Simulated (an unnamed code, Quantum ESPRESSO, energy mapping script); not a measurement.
## CrTe in the zinc-blende structure: exchange couplings from total energies

Aim: the exchange couplings of CrTe in the zinc-blende structure from the energies of a few collinear orders, and the ordering temperature that they give.

Method: PBE with U = 4.62 eV on Cr d, ortho-atomic projectors, occupation width 0.25 eV; plane waves, U on orthogonalised atomic orbitals unless named otherwise, collinear spin, no spin–orbit coupling, in Quantum ESPRESSO 7.5.

Most raw output is cut from this account.

**1. The starting structure**

The structure is cubic, space group F-43m (No. 216). The conventional cell has a = 6.268 Å, b = 6.268 Å, c = 6.268 Å, α = 90.00°, β = 90.00°, γ = 90.00°. Nearest to Cr lie 4 Te at 2.71 Å. Nearest to Te lie 4 Cr at 2.71 Å. zincblende prototype, lattice guessed from radii. Farther neighbours and most contacts between anions are not listed.

This cell was built for the study (zincblende prototype, lattice guessed from radii), not taken from an experiment; the compound need not form in this structure.

The cell was relaxed beforehand in the unnamed code under PBEsol with U = 3.68 eV on Cr d, ortho-atomic projectors, from parallel moments.

The U corrects the self-interaction that lets semilocal functionals spread d and f electrons too far. Its value here is typed, not computed. These runs use Quantum ESPRESSO. Settings are also changed on purpose: occupation width 0.25 eV.

**2. Order 1: parallel, cell A of 4 atoms**

Each cell gets its own parallel run on the same mesh, so that most of the mesh error cancels in the differences.

The potential files are GBRV's for PBE; pw.x takes the functional from them.

The input, pw.in:

```
&control
  calculation = 'scf'
  prefix = 'pw'
  outdir = './tmp/'
  pseudo_dir = './pseudo/'
  verbosity = 'low'
/
&system
  ibrav = 0
  nat = 4
  ntyp = 2
  ecutwfc = 45
  ecutrho = 360
  nbnd = 35
  occupations = 'smearing'
  smearing = 'fd'
  degauss = 0.0183747
  nspin = 2
  starting_magnetization(1) = 0.2143
/
&electrons
  conv_thr = 1.0e-08
  electron_maxstep = 120
  mixing_beta = 0.3
  mixing_mode = 'plain'
/
ATOMIC_SPECIES
  Cr 51.9961 Cr.upf
  Te 127.6000 Te.upf
CELL_PARAMETERS angstrom
  0.00000000 -3.13401183 -3.13401183
  -3.13401183 0.00000000 -3.13401183
  3.13401183 3.13401183 -6.26802366
ATOMIC_POSITIONS crystal
  Cr 0.50000000 0.50000000 0.50000000
  Cr 0.00000000 0.00000000 0.00000000
  Te 0.12500000 0.12500000 0.62500000
  Te 0.62500000 0.62500000 0.12500000
K_POINTS automatic
  8 8 8 0 0 0
HUBBARD {ortho-atomic}
U Cr-3d 4.62
```

On the command line:

```sh
OMP_NUM_THREADS=1 mpirun -n 8 pw.x -nk 8 -in pw.in > pw.out
```

Run time: 58 s. Hardware: 8 MPI ranks of Arm Neoverse V2, shared host; peak memory 1.7 GiB; 7.8 min of CPU time.

The run ends ferromagnetic.

**3. Compensated +− start in cell A (4 atoms)**

This order reverses 6 of the 12 neighbours at 4.43 Å and 6 of the 6 neighbours at 6.27 Å, counted for an average magnetic atom.

Changes to pw.in since step 2:

```diff
@@ -10,6 +10,6 @@
   nat = 4
-  ntyp = 2
+  ntyp = 3
   ecutwfc = 45
   ecutrho = 360
-  nbnd = 35
+  nbnd = 31
   occupations = 'smearing'
@@ -19,2 +19,3 @@
   starting_magnetization(1) = 0.2143
+  starting_magnetization(2) = -0.2143
 /
@@ -27,3 +28,4 @@
 ATOMIC_SPECIES
-  Cr 51.9961 Cr.upf
+  Cr1 51.9961 Cr.upf
+  Cr2 51.9961 Cr.upf
   Te 127.6000 Te.upf
@@ -34,4 +36,4 @@
 ATOMIC_POSITIONS crystal
-  Cr 0.50000000 0.50000000 0.50000000
-  Cr 0.00000000 0.00000000 0.00000000
+  Cr1 0.50000000 0.50000000 0.50000000
+  Cr2 0.00000000 0.00000000 0.00000000
   Te 0.12500000 0.12500000 0.62500000
@@ -41,2 +43,3 @@
 HUBBARD {ortho-atomic}
-U Cr-3d 4.62
+U Cr1-3d 4.62
+U Cr2-3d 4.62
```

Elapsed: 55 s, on 8 MPI ranks; peak memory 1.6 GiB; 7.4 min of CPU time.

The run ends antiferromagnetic, 208.99 meV a magnetic atom above the parallel order of its cell (energies taken at zero occupation width, not the printed F).

**4. Order 3: parallel, cell B of 4 atoms**

A new cell needs its own zero of energy.

This run holds the same structure in another cell (c 7.677 → 6.268 Å, α 73.2 → 90.0°, β 73.2 → 90.0°, γ 60.0 → 90.0°).

The input, pw.in:

```
&control
  calculation = 'scf'
  prefix = 'pw'
  outdir = './tmp/'
  pseudo_dir = './pseudo/'
  verbosity = 'low'
/
&system
  ibrav = 0
  nat = 4
  ntyp = 2
  ecutwfc = 45
  ecutrho = 360
  nbnd = 35
  occupations = 'smearing'
  smearing = 'fd'
  degauss = 0.0183747
  nspin = 2
  starting_magnetization(1) = 0.2143
/
&electrons
  conv_thr = 1.0e-08
  electron_maxstep = 120
  mixing_beta = 0.3
  mixing_mode = 'plain'
/
ATOMIC_SPECIES
  Cr 51.9961 Cr.upf
  Te 127.6000 Te.upf
CELL_PARAMETERS angstrom
  0.00000000 -3.13401183 -3.13401183
  0.00000000 3.13401183 -3.13401183
  6.26802366 0.00000000 0.00000000
ATOMIC_POSITIONS crystal
  Cr 0.50000000 0.50000000 0.50000000
  Cr 0.00000000 0.00000000 0.00000000
  Te 0.00000000 0.50000000 0.75000000
  Te 0.50000000 0.00000000 0.25000000
K_POINTS automatic
  7 7 5 0 0 0
HUBBARD {ortho-atomic}
U Cr-3d 4.62
```

Wall time 31 s (8 MPI ranks); peak memory 1.3 GiB; 4.1 min of CPU time.

The run ends ferromagnetic. For each magnetic atom its energy differs from the parallel run of the first cell by -0.27 meV, an error that one common reference would have brought in.

**5. Compensated +− start in cell B (4 atoms)**

This order reverses 8 of the 12 neighbours at 4.43 Å and 0 of the 6 neighbours at 6.27 Å, counted for an average magnetic atom.

Changes to pw.in since step 4:

```diff
@@ -10,6 +10,6 @@
   nat = 4
-  ntyp = 2
+  ntyp = 3
   ecutwfc = 45
   ecutrho = 360
-  nbnd = 35
+  nbnd = 31
   occupations = 'smearing'
@@ -19,2 +19,3 @@
   starting_magnetization(1) = 0.2143
+  starting_magnetization(2) = -0.2143
 /
@@ -27,3 +28,4 @@
 ATOMIC_SPECIES
-  Cr 51.9961 Cr.upf
+  Cr1 51.9961 Cr.upf
+  Cr2 51.9961 Cr.upf
   Te 127.6000 Te.upf
@@ -34,4 +36,4 @@
 ATOMIC_POSITIONS crystal
-  Cr 0.50000000 0.50000000 0.50000000
-  Cr 0.00000000 0.00000000 0.00000000
+  Cr1 0.50000000 0.50000000 0.50000000
+  Cr2 0.00000000 0.00000000 0.00000000
   Te 0.00000000 0.50000000 0.75000000
@@ -41,2 +43,3 @@
 HUBBARD {ortho-atomic}
-U Cr-3d 4.62
+U Cr1-3d 4.62
+U Cr2-3d 4.62
```

Elapsed: 29 s, on 8 MPI ranks; peak memory 1.3 GiB.

The run ends antiferromagnetic, 289.45 meV a magnetic atom above the parallel order of its cell (energies taken at zero occupation width, not the printed F).

**6. Run 5 (parallel; cell C, 6 atoms)**

The parallel order again, as the reference for this cell.

The input, pw.in:

```
&control
  calculation = 'scf'
  prefix = 'pw'
  outdir = './tmp/'
  pseudo_dir = './pseudo/'
  verbosity = 'low'
/
&system
  ibrav = 0
  nat = 6
  ntyp = 2
  ecutwfc = 45
  ecutrho = 360
  nbnd = 50
  occupations = 'smearing'
  smearing = 'fd'
  degauss = 0.0183747
  nspin = 2
  starting_magnetization(1) = 0.2143
/
&electrons
  conv_thr = 1.5e-08
  electron_maxstep = 120
  mixing_beta = 0.3
  mixing_mode = 'plain'
/
ATOMIC_SPECIES
  Cr 51.9961 Cr.upf
  Te 127.6000 Te.upf
CELL_PARAMETERS angstrom
  0.00000000 3.13401183 3.13401183
  -3.13401183 0.00000000 -3.13401183
  -6.26802366 -6.26802366 6.26802366
ATOMIC_POSITIONS crystal
  Cr 0.00000000 0.00000000 0.00000000
  Cr 0.33333333 0.66666667 0.66666667
  Cr 0.66666667 0.33333333 0.33333333
  Te 0.33333333 0.66666667 0.91666667
  Te 0.66666667 0.33333333 0.58333333
  Te 0.00000000 0.00000000 0.25000000
K_POINTS automatic
  8 8 3 0 0 0
HUBBARD {ortho-atomic}
U Cr-3d 4.62
```

Elapsed: 60 s, on 8 MPI ranks; peak memory 2 GiB; 7.9 min of CPU time.

The run ends ferromagnetic. For each magnetic atom its energy differs from the parallel run of the first cell by 0.58 meV, an error that one common reference would have brought in.

**7. Uncompensated ++− start in cell C (6 atoms)**

This order reverses 4 of the 12 neighbours at 4.43 Å and 4 of the 6 neighbours at 6.27 Å, counted for an average magnetic atom.

Changes to pw.in since step 6:

```diff
@@ -10,6 +10,6 @@
   nat = 6
-  ntyp = 2
+  ntyp = 3
   ecutwfc = 45
   ecutrho = 360
-  nbnd = 50
+  nbnd = 47
   occupations = 'smearing'
@@ -19,2 +19,3 @@
   starting_magnetization(1) = 0.2143
+  starting_magnetization(2) = -0.2143
 /
@@ -27,3 +28,4 @@
 ATOMIC_SPECIES
-  Cr 51.9961 Cr.upf
+  Cr1 51.9961 Cr.upf
+  Cr2 51.9961 Cr.upf
   Te 127.6000 Te.upf
@@ -34,5 +36,5 @@
 ATOMIC_POSITIONS crystal
-  Cr 0.00000000 0.00000000 0.00000000
-  Cr 0.33333333 0.66666667 0.66666667
-  Cr 0.66666667 0.33333333 0.33333333
+  Cr1 0.00000000 0.00000000 0.00000000
+  Cr1 0.33333333 0.66666667 0.66666667
+  Cr2 0.66666667 0.33333333 0.33333333
   Te 0.33333333 0.66666667 0.91666667
@@ -43,2 +45,3 @@
 HUBBARD {ortho-atomic}
-U Cr-3d 4.62
+U Cr1-3d 4.62
+U Cr2-3d 4.62
```

Elapsed: 78 s, on 8 MPI ranks; peak memory 1.8 GiB; 10 min of CPU time.

The run ends ferrimagnetic, 131.73 meV a magnetic atom above the parallel order of its cell (energies taken at zero occupation width, not the printed F).

**8. Mapping onto a Heisenberg model**

Each energy difference is a sum of couplings weighted by the pairs that the order reverses. A few near shells are fitted to the differences by least squares. Energies are those extrapolated to zero occupation width, not the free energies F.

Energies from the parallel order of the same cell:

```
                      order  atoms  energy (meV a magnetic atom)  moments (μB)  moments kept as typed  opposed neighbours at 4.43, 6.27 Å
         parallel in cell A      4                          0.00          3.95                    yes                                0, 0
   compensated +− in cell A      4                        208.99          3.94                    yes                                6, 6
         parallel in cell B      4                          0.00          3.95                    yes                                0, 0
   compensated +− in cell B      4                        289.45          3.94                    yes                                8, 0
         parallel in cell C      6                          0.00          3.95                    yes                                0, 0
uncompensated ++− in cell C      6                        131.73  3.94 to 3.95                    yes                                4, 4
```

Fitted to E = −Σ J e·e over ordered pairs of unit vectors (J > 0 favours parallel moments):

```csv
pair,distance (Å),neighbours,J (meV)
Cr–Cr,4.43,12,18.1
Cr–Cr,6.27,6,-0.967
```

A numerical setting here is looser than careful runs use (occupation width 0.25 eV); how much that matters here was not tested apart from the other changes.

The first set of runs (PBE+U (3.85 eV), QE, GBRV) serves for comparison.

| quantity | this set | first set |
| --- | --- | --- |
| J at 4.43 Å, meV | 18.1 | 18.5 |
| J at 6.27 Å, meV | -0.967 | -0.830 |
| ordering temperature, mean field, K | 1635 | 1678 |
| heat-capacity peak, Monte Carlo, K | 1228 | 1260 |

The coupling that led in the first set goes from 18.5 to 18.1 meV.

[Logs and program files are shortened in this print: banners, set-up blocks, solver, clock and traceback lines can be left out without a mark of their own.]

[Logs are printed without paths, hosts, clocks, repeated set-up lines and the standing remarks that a program may print on its own settings, such as how far it seeks lower states.]

[Hosts, paths, dates, database ids (printed as entryN), source tags and the programs' standing remarks are cut or masked in the printed files.]

[Where a cell is said to come from a database of computed structures, the database is the Materials Project.]
